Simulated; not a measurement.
# Simulated STM of 1T-HfO2 on Pt(111)

Aim: Tersoff-Hamann images and vacuum spectra of 1T-HfO2 on Pt(111).

Calculated with an electronic-structure code; plane-wave DFT, PBE-D3(BJ), built-in PAW, in the first sound run; inputs show where later runs differ.

Report form: the programs' logs are mostly left out.

## Step 1: The starting structure

The cell holds 25 atoms: 16 Pt, 6 O and 3 Hf. Cell: a = 5.612 Å, b = 5.612 Å, c = 29.308 Å, α = 90.0°, β = 90.0°, γ = 120.0°. Vacuum lies along c.

## Step 2: Relaxing the slab

The structure is relaxed first, because levels and dipoles at a surface follow the positions of the outer atoms.

The input, input.yaml:

```yaml
crystal:
  lattice:
    - [5.6118446165, 0.0, 0.0]
    - [-2.8059223083, 4.86, 0.0]
    - [0.0, 0.0, 29.3082300415]
  atoms:
    - { symbol: Pt, position: [0.0, 0.0, 0.2900209255] }
    - { symbol: Pt, position: [0.0, 0.5, 0.2900209255] }
    - { symbol: Pt, position: [0.5, 0.0, 0.2900209255] }
    - { symbol: Pt, position: [0.5, 0.5, 0.2900209255] }
    - { symbol: Pt, position: [0.33333333, 0.16666667, 0.3672420013] }
    - { symbol: Pt, position: [0.33333333, 0.66666667, 0.3672420013] }
    - { symbol: Pt, position: [0.83333333, 0.16666667, 0.3672420013] }
    - { symbol: Pt, position: [0.83333333, 0.66666667, 0.3672420013] }
[... 13 atom lines left out ...]
    - { symbol: Hf, position: [0.16666667, 0.5, 0.6670117771] }
    - { symbol: O, position: [0.5, 0.83333334, 0.7099790745] }
    - { symbol: O, position: [0.83333333, 0.5, 0.7099790745] }
    - { symbol: O, position: [0.16666667, 0.16666667, 0.7099790745] }
kpoints:
  mp_grid: { grid: [6, 6, 1] }
hamiltonian:
  xc: pbe
  dispersion: d3bj
scf:
  occupations: { method: fermi_dirac, width: 0.1 }
  convergence: { dr2_threshold: 1.0e-08 }
efield:
  axis: 3
  dipole_correction: true
  ramp_position: 0.97
  ramp_width: 0.06
relax:
  f_tol: 0.015
  max_steps: 90
  constraints: [{ sites: [0, 1, 2, 3, 4, 5, 6, 7] }]
output:
  write_potential: true
  write_density: true
  volumetric_format: npy
```

Launch:

```bash
$ dft run input.yaml --threads 4 --pin off --max-ram 12288MiB --backend cpu --events-out ev --progress --plain --runs-dir out
```

Elapsed: 4.8 min, on 4 threads of Intel Xeon Platinum 8488C (Sapphire Rapids), shared host; peak memory 4.1 GiB.

The steps of the relaxation:

| step | energy less that of the first step (eV) | largest force component (eV/Å) |
| --- | --- | --- |
| 1 | 0.0000 | 4.0500 |
| 2 | -3.2614 | 1.6552 |
| 3 | -3.7451 | 0.3541 |
| 4 | -3.7987 | 0.1172 |
| 5 | -3.8187 | 0.1372 |
| 6 | -3.8219 | 0.0288 |
| 7 | -3.8221 | 0.0035 |

The run keeps the 3 symmetry operations that it works with, so distortions that break them were not tested.

The atoms that moved most (Å):

| atom | dx | dy | dz | length |
| --- | --- | --- | --- | --- |
| O23 | 0.002 | -0.003 | -0.724 | 0.724 |
| O25 | 0.002 | 0.003 | -0.724 | 0.724 |
| O24 | -0.003 | 0.000 | -0.724 | 0.724 |
| Hf20 | 0.001 | -0.001 | -0.440 | 0.440 |
| Hf22 | -0.001 | 0.000 | -0.440 | 0.440 |
| Hf21 | 0.001 | 0.001 | -0.440 | 0.440 |
| O17 | 0.000 | 0.000 | -0.155 | 0.155 |
| O19 | 0.000 | 0.000 | -0.134 | 0.134 |

The relaxed structure:

```cif
data_structure
_symmetry_space_group_name_H-M 'P 1'
_symmetry_Int_Tables_number 1
_cell_length_a 5.6118
_cell_length_b 5.6118
_cell_length_c 29.3082
_cell_angle_alpha 90.000
_cell_angle_beta 90.000
_cell_angle_gamma 120.000
_cell_volume 799.34
loop_
_atom_site_label
_atom_site_type_symbol
_atom_site_fract_x
_atom_site_fract_y
_atom_site_fract_z
_atom_site_occupancy
Pt1 Pt 0.00000 0.00000 0.29002 1
Pt2 Pt 0.00000 0.50000 0.29002 1
Pt3 Pt 0.50000 0.00000 0.29002 1
Pt4 Pt 0.50000 0.50000 0.29002 1
Pt5 Pt 0.33333 0.16667 0.36724 1
Pt6 Pt 0.33333 0.66667 0.36724 1
Pt7 Pt 0.83333 0.16667 0.36724 1
Pt8 Pt 0.83333 0.66667 0.36724 1
Pt9 Pt 0.16734 0.33369 0.44316 1
Pt10 Pt 0.16667 0.83333 0.44304 1
Pt11 Pt 0.66631 0.33366 0.44316 1
Pt12 Pt 0.66634 0.83266 0.44316 1
Pt13 Pt 0.99947 0.99941 0.52041 1
Pt14 Pt 0.00059 0.50005 0.52041 1
Pt15 Pt 0.49995 0.00053 0.52041 1
Pt16 Pt 0.50000 0.50000 0.52134 1
O17 O 0.50000 0.50000 0.61876 1
O18 O 0.83333 0.16667 0.61948 1
O19 O 0.16667 0.83333 0.61946 1
Hf20 Hf 0.50000 0.16640 0.65200 1
Hf21 Hf 0.83360 0.83360 0.65200 1
Hf22 Hf 0.16640 0.50000 0.65200 1
O23 O 0.49999 0.83274 0.68527 1
O24 O 0.83275 0.50001 0.68527 1
O25 O 0.16726 0.16725 0.68527 1
```

This step gave:

```
energy at zero smearing        : -250957.3003 eV
work function, upper face      : 5.067 eV
work function, lower face      : 5.662 eV
dipole along the normal        : 0.08976 e·Å
step between the vacuum levels : -0.5955 eV
```

The relaxation took 7 steps and lowered the energy by 3.8 eV; the largest force on the free atoms ends at 0.0035 eV/Å.

The work function of the upper face is 5.07 eV.

## Step 3: Band densities for the images

This step: plane-wave DFT, PBE-D3(BJ), built-in PAW; Tersoff-Hamann images.

In the Tersoff-Hamann model the current follows the density of the states between the Fermi level and the bias, at the tip's place. That density is a faint tail, so the mesh is dense, empty bands are added and converged tightly, and narrow windows give the spectrum.

The input, input.yaml:

```yaml
crystal:
  lattice:
    - [5.6118446165, 0.0, 0.0]
    - [-2.8059223083, 4.86, 0.0]
    - [0.0, 0.0, 29.3082300415]
  atoms:
    - { symbol: Pt, position: [0.0, 0.0, 0.2900209255] }
    - { symbol: Pt, position: [0.0, 0.5, 0.2900209255] }
    - { symbol: Pt, position: [0.5, 0.0, 0.2900209255] }
    - { symbol: Pt, position: [0.5, 0.5, 0.2900209255] }
    - { symbol: Pt, position: [0.3333333333, 0.1666666667, 0.3672420013] }
    - { symbol: Pt, position: [0.3333333333, 0.6666666667, 0.3672420013] }
    - { symbol: Pt, position: [0.8333333333, 0.1666666667, 0.3672420013] }
    - { symbol: Pt, position: [0.8333333333, 0.6666666667, 0.3672420013] }
[... 13 atom lines left out ...]
    - { symbol: Hf, position: [0.1664021136, 0.5000029004, 0.6519960263] }
    - { symbol: O, position: [0.4999898133, 0.8327408092, 0.6852706952] }
    - { symbol: O, position: [0.8327509959, 0.5000101867, 0.6852706952] }
    - { symbol: O, position: [0.1672591908, 0.1672490041, 0.6852706952] }
kpoints:
  mp_grid: { grid: [12, 12, 1] }
hamiltonian:
  xc: pbe
  dispersion: d3bj
scf:
  occupations: { method: fermi_dirac, width: 0.05 }
  convergence: { dr2_threshold: 1.0e-09 }
  n_extra_bands: 46
efield:
  axis: 3
  dipole_correction: true
  ramp_position: 0.97
  ramp_width: 0.06
output:
  band_densities:
    - { e_range: [-0.1, 0] }
    - { e_range: [-0.5, 0] }
    - { e_range: [-1.0, 0] }
    - { e_range: [0, 0.1] }
    - { e_range: [0, 0.5] }
    - { e_range: [0, 1.0] }
    - { e_range: [-2.0, -1.8] }
    - { e_range: [-1.8, -1.6] }
    - { e_range: [-1.6, -1.4] }
    - { e_range: [-1.4, -1.2] }
    - { e_range: [-1.2, -1.0] }
    - { e_range: [-1.0, -0.8] }
    - { e_range: [-0.8, -0.6] }
    - { e_range: [-0.6, -0.4] }
    - { e_range: [-0.4, -0.2] }
    - { e_range: [-0.2, 0.0] }
    - { e_range: [0.0, 0.2] }
    - { e_range: [0.2, 0.4] }
    - { e_range: [0.4, 0.6] }
    - { e_range: [0.6, 0.8] }
    - { e_range: [0.8, 1.0] }
    - { e_range: [1.0, 1.2] }
    - { e_range: [1.2, 1.4] }
    - { e_range: [1.4, 1.6] }
    - { e_range: [1.6, 1.8] }
    - { e_range: [1.8, 2.0] }
  band_residual_tolerance: 0.0001
  dos: { projected: true, e_range: [-5, 4] }
  write_potential: true
  write_density: true
  volumetric_format: npy
```

It took 3.5 min on 4 threads; peak memory 7.3 GiB; 14 min of CPU time.

This step gave:

```
energy at zero smearing        : -250957.1646 eV
work function, upper face      : 5.072 eV
work function, lower face      : 5.668 eV
dipole along the normal        : 0.08982 e·Å
decay constant at -0.1 V       : 1.219 Å⁻¹
decay constant at -0.5 V       : 1.220 Å⁻¹
decay constant at -1 V         : 1.241 Å⁻¹
decay constant at +0.1 V       : 1.308 Å⁻¹
decay constant at +0.5 V       : 1.130 Å⁻¹
decay constant at +1 V         : 1.085 Å⁻¹
step between the vacuum levels : -0.5959 eV
```

Tip height over the top atom over a1 and a2. Constant current at the density 2.408e-07 e/Å^3, sample bias +0.5 V.

Values in Å, 12 rows by 16 columns, each cell a mean:
```
3.010 3.005 2.998 2.992 2.991 2.998 3.009 3.019 3.024 3.019 3.010 3.000 2.993 2.995 3.002 3.008
2.999 2.993 2.988 2.986 2.992 3.003 3.016 3.024 3.025 3.019 3.009 2.999 2.995 2.996 3.000 3.002
2.996 2.991 2.988 2.989 2.997 3.007 3.017 3.022 3.018 3.010 3.000 2.993 2.992 2.995 2.999 3.000
3.005 3.000 2.997 2.997 3.001 3.006 3.008 3.006 2.998 2.989 2.985 2.986 2.994 3.002 3.007 3.008
3.014 3.008 3.003 2.999 2.997 2.996 2.993 2.986 2.977 2.974 2.978 2.989 3.005 3.015 3.020 3.020
3.016 3.009 3.002 2.996 2.991 2.986 2.978 2.971 2.966 2.971 2.983 2.999 3.016 3.024 3.026 3.024
3.005 3.000 2.996 2.994 2.990 2.985 2.977 2.971 2.971 2.980 2.994 3.008 3.017 3.020 3.018 3.013
2.993 2.994 2.998 3.001 3.000 2.995 2.987 2.981 2.981 2.988 2.997 3.004 3.006 3.004 3.000 2.996
2.989 2.999 3.008 3.014 3.013 3.006 2.996 2.990 2.990 2.993 2.996 2.995 2.991 2.986 2.983 2.983
3.000 3.013 3.022 3.024 3.018 3.009 3.000 2.996 2.996 2.996 2.994 2.987 2.979 2.975 2.976 2.984
3.012 3.022 3.025 3.021 3.011 3.003 3.000 3.001 3.004 3.003 2.997 2.989 2.980 2.978 2.984 2.996
3.017 3.020 3.016 3.008 3.000 2.998 3.002 3.009 3.014 3.012 3.004 2.994 2.986 2.986 2.995 3.006
```
Columns: a1 from 0 to 0.95; rows upwards: a2 from 0 to 0.95.

Tip height over the top atom over a1 and a2. Constant current at the density 2.896e-08 e/Å^3, sample bias -0.1 V.

Values in Å, 12 rows by 16 columns, each cell a mean:
```
3.01 3.00 2.98 2.97 2.96 2.98 3.01 3.04 3.06 3.05 3.03 3.01 2.98 2.98 2.99 3.00
2.98 2.97 2.96 2.95 2.97 3.00 3.03 3.06 3.07 3.05 3.03 3.00 2.97 2.97 2.98 2.99
2.98 2.97 2.96 2.96 2.98 3.01 3.04 3.06 3.05 3.03 3.00 2.98 2.97 2.97 2.98 2.98
3.00 2.99 2.98 2.98 2.99 3.01 3.02 3.02 3.01 2.98 2.97 2.96 2.98 3.00 3.01 3.01
3.03 3.01 2.99 2.98 2.98 2.99 2.99 2.98 2.96 2.95 2.96 2.98 3.02 3.04 3.05 3.05
3.03 3.01 2.98 2.97 2.97 2.96 2.96 2.94 2.93 2.94 2.97 3.01 3.05 3.06 3.07 3.06
3.01 2.99 2.98 2.97 2.97 2.97 2.96 2.94 2.94 2.96 2.99 3.03 3.05 3.06 3.05 3.03
2.98 2.98 2.99 3.00 3.01 3.00 2.98 2.96 2.96 2.97 2.99 3.01 3.02 3.02 3.01 2.99
2.98 3.00 3.03 3.04 3.04 3.02 3.00 2.97 2.97 2.97 2.98 2.99 2.99 2.98 2.97 2.96
3.01 3.04 3.06 3.07 3.05 3.02 2.99 2.98 2.97 2.98 2.98 2.97 2.96 2.95 2.95 2.97
3.04 3.06 3.06 3.05 3.02 3.00 2.98 2.98 2.99 3.00 2.99 2.98 2.96 2.95 2.97 3.00
3.04 3.04 3.04 3.01 2.99 2.98 2.99 3.01 3.03 3.03 3.02 3.00 2.97 2.97 2.99 3.01
```
Columns: a1 from 0 to 0.95; rows upwards: a2 from 0 to 0.95.

Tip height over the top atom over a1 and a2. Constant current at the density 3.268e-07 e/Å^3, sample bias -0.5 V.

Values in Å, 12 rows by 16 columns, each cell a mean:
```
3.00 3.00 2.99 2.98 2.97 2.98 3.01 3.04 3.06 3.06 3.04 3.02 2.99 2.98 2.98 2.99
2.98 2.97 2.97 2.96 2.98 3.00 3.03 3.06 3.07 3.06 3.03 3.00 2.97 2.96 2.97 2.97
2.98 2.97 2.97 2.97 2.99 3.01 3.04 3.05 3.05 3.03 3.00 2.97 2.95 2.96 2.97 2.98
3.01 2.99 2.98 2.97 2.98 3.00 3.01 3.02 3.00 2.98 2.96 2.96 2.97 2.99 3.00 3.01
3.03 3.00 2.98 2.96 2.97 2.97 2.98 2.97 2.96 2.95 2.96 2.97 3.01 3.03 3.04 3.04
3.03 2.99 2.97 2.96 2.95 2.96 2.95 2.95 2.94 2.95 2.97 3.00 3.04 3.06 3.07 3.06
3.00 2.98 2.97 2.96 2.97 2.97 2.96 2.95 2.95 2.96 2.99 3.02 3.05 3.06 3.06 3.04
2.99 2.99 2.99 3.00 3.00 2.99 2.98 2.96 2.95 2.97 2.99 3.02 3.03 3.03 3.02 3.01
3.00 3.01 3.03 3.04 3.03 3.01 2.99 2.96 2.95 2.96 2.98 3.00 3.00 3.00 2.99 2.99
3.03 3.05 3.06 3.06 3.04 3.01 2.98 2.96 2.96 2.97 2.98 2.99 2.99 2.98 2.98 3.00
3.04 3.06 3.06 3.05 3.02 2.99 2.97 2.97 2.98 2.99 3.00 3.00 2.99 2.98 2.99 3.01
3.03 3.04 3.03 3.01 2.99 2.97 2.98 3.00 3.02 3.03 3.03 3.01 3.00 2.99 3.00 3.01
```
Columns: a1 from 0 to 0.95; rows upwards: a2 from 0 to 0.95.

Tip height over the top atom over a1 and a2. Constant current at the density 3.861e-09 e/Å^3, sample bias -1 V.

Ten even steps from '_' (4.993 Å) to '@' (5.009 Å):
```
++++++++++======++**%%%%%%**++==------==
--==++++++++++++**%%@@@@%%**==--::::----
--==++++++++++**##@@@@@@##++--......::--
--==++++++++++**%%%%%%##++--..........--
==++++++====++++**##**++--..____....::--
++++++==------==++++==--..______..::--++
**++==----::::::--::::..______..::==++**
**++----................____..--++**%%##
**++--::....______..........::++##%%@@%%
**==--....________........::==**%%@@@@%%
++--::....______..........--++##@@@@%%**
==--::..............____..--++##%%%%##++
==------------::..______..--++********++
======++++++==::..______..--==++****++++
++++**####**++--..____....--==++++**++++
****%%@@%%##++::........::--==++******++
**%%@@@@%%**==::......::--==++++********
##%%@@@@%%++--::..::----==++++****++++**
**%%%%##**++--------==++++****++++++++++
********++==------++****##****++======++
```
Columns: a1 from 0 to 0.95; rows upwards: a2 from 0 to 0.95.

Density over a1 and a2. Constant height 5 Å over the top atom, sample bias -1 V.

Ten even steps from '0' (3.80 × 1e-9 e/Å³) to '9' (3.95 × 1e-9 e/Å³):
```
45554434567886533334
34455445689986422223
33455556799974211122
34555456788753100112
44544445676421000123
55433334443210001234
65432222222100012456
65321111111100124677
64321000011111247898
54210000011112368997
53210000111112479986
43211111110012578875
33223222100013466654
43445432100012455554
45677642100012345555
56898742100123455655
68998642111233456655
78997532122344555555
67876432234555555445
56665433345676544345
```
Columns: a1 from 0 to 0.95; rows upwards: a2 from 0 to 0.95.

The local density of states 4 A over the top atom by energy, zero at the Fermi level; values in e/(Å³ eV):

| energy (eV) | mean over the cell | over O (atom 23) | over Hf (atom 20) |
| --- | --- | --- | --- |
| -1.90 | 1.1e-8 | 1.4e-8 | 8.6e-9 |
| -1.70 | 2.3e-8 | 2.7e-8 | 2.0e-8 |
| -1.50 | 2.3e-8 | 2.6e-8 | 2.0e-8 |
| -1.30 | 3.6e-8 | 4.2e-8 | 3.3e-8 |
| -1.10 | 3.6e-8 | 3.8e-8 | 3.4e-8 |
| -0.90 | 2.4e-8 | 2.6e-8 | 2.3e-8 |
| -0.70 | 6.0e-8 | 6.4e-8 | 5.8e-8 |
| -0.50 | 4.2e-8 | 4.4e-8 | 4.1e-8 |
| -0.30 | 5.9e-8 | 6.3e-8 | 5.5e-8 |
| -0.10 | 4.4e-8 | 4.6e-8 | 4.3e-8 |
| -0.05 | 2.5e-8 | 2.7e-8 | 2.4e-8 |
| 0.05 | 9.0e-9 | 1.0e-8 | 8.0e-9 |
| 0.10 | 1.2e-7 | 1.2e-7 | 1.2e-7 |
| 0.30 | 7.6e-9 | 6.9e-9 | 8.4e-9 |
| 0.50 | 9.8e-8 | 9.8e-8 | 9.9e-8 |
| 0.70 | 8.6e-8 | 8.7e-8 | 8.6e-8 |
| 0.90 | 2.2e-7 | 2.2e-7 | 2.2e-7 |
| 1.10 | 1.0e-7 | 1.0e-7 | 1.1e-7 |
| 1.30 | 5.0e-7 | 5.1e-7 | 5.1e-7 |
| 1.50 | 6.0e-8 | 5.5e-8 | 6.5e-8 |
| 1.70 | 6.8e-7 | 6.6e-7 | 7.1e-7 |
| 1.90 | 7.7e-7 | 6.6e-7 | 8.7e-7 |

States from 0 to 0.5 eV. Planar mean of the window's density against height over the top atom:

```csv
height over the top atom (Å),planar mean of the window's density (e/Å³)
1.50,6.6e-6
1.75,3.8e-6
2.00,2.2e-6
2.25,1.3e-6
2.50,7.3e-7
2.75,4.2e-7
3.00,2.4e-7
3.25,1.4e-7
3.50,7.9e-8
3.75,4.5e-8
4.00,2.5e-8
4.25,1.4e-8
4.50,8.2e-9
4.75,4.6e-9
5.00,2.6e-9
5.25,1.5e-9
5.50,8.4e-10
5.75,4.8e-10
6.00,2.7e-10
6.25,1.5e-10
6.50,8.2e-11
6.75,4.4e-11
7.00,2.3e-11
7.25,1.1e-11
```

Projected DOS per atom over height of the atomic layer and energy from the Fermi level. Layers: Pt4 Pt4 Pt4 Pt4 O3 Hf3 O3 from below.

Ten even steps from '_' (0.00 states/eV) to '@' (2.58 states/eV), each cell a mean:
```
__________%%__
________..@@..
__________++__
....__..__%%__
__________**__
..____..______
..____..______
..____..______
::....::______
**####**______
********______
**====**______
%%++==@@______
**====**______
##++++**______
++----**______
@@====%%..__..
%%####%%**__##
**####**--__==
--====--++..%%
==++++==++::**
========::__..
```
Columns: height of the atomic layer (Å) from 8.5 to 20.1 (not evenly spaced); rows upwards: energy from the Fermi level (eV) from -4.97 to 3.92.

Band density in the ca plane at fractional y = 0.500, with atoms of Pt and O and Hf within 0.2 Å of it.

Ten steps, logarithmic in the rise over the least value, from '0' (0.000 Å⁻³) to '9' (0.063 Å⁻³), each cell a mean:
```
33211233225899975310000000000000000000000000
65422456423789864210000000100000000000000000
88633687632456542100000001100000000000000000
89744798641233322100000000000000000000000000
87633687642456542100000000000000000000000000
65422466523789864200100000000000000000000000
32111233226999985302422100000000000000000000
22100122126999986303533110000000000000000000
54311344325899975201211100000000000000000000
77523577532578753100000000000000000000000000
88734788641244332100000000000000000000000000
88734788642344332100000000000000000000000000
76523577532577653210000000000000000000000000
44211344324899875310000000000000000000000000
22100122126999985310000000000000000000000000
```
Columns run along c (16.0 Å, from fractional 0.36 to 0.91 of the cell), rows up along a (5.6 Å). Atoms in or near the plane, at fractional coordinates: Pt at (0.52, 0.00), Pt at (0.52, 0.50), O at (0.62, 0.50), Hf at (0.65, 0.17), O at (0.69, 0.83).

Band density in the ca plane at fractional y = 0.500, with atoms of Pt and O and Hf within 0.2 Å of it.

Ten steps, logarithmic in the rise over the least value, from '0' (0.00 Å⁻³) to '9' (0.41 Å⁻³), each cell a mean:
```
99731222101222137988874210000000000000000000
86423454212444225787653200000001100000000000
53225676424676422454432100000001100000000000
22135776425777521222221000000000000000000000
54225666424676422455432000000000000000000000
86423444213454325787653101100000000000000000
99731222101222147999974114322100000000000000
99730111001111148999974114432100000000000000
88622333112333136888763102211100000000000000
65324665313565323576542100000000000000000000
32135776425776521233321000000000000000000000
32135776425777521333321100000000000000000000
65324565313565423676543110000000000000000000
88622332112333236888764210000000000000000000
99730111001111148999974210000000000000000000
```
Columns run along c (16.0 Å, from fractional 0.30 to 0.84 of the cell), rows up along a (5.6 Å). Atoms in or near the plane, at fractional coordinates: Pt at (0.52, 0.00), Pt at (0.52, 0.50), O at (0.62, 0.50), Hf at (0.65, 0.17), O at (0.69, 0.83).

(Continued in part 2 of 2.)

[Logs are printed without paths, hosts, clocks, repeated set-up lines and the standing remarks that a program may print on its own settings, such as how far it seeks lower states.]

[Hosts, paths, dates, database ids (printed as entryN), source tags and the programs' standing remarks are cut or masked in the printed files.]
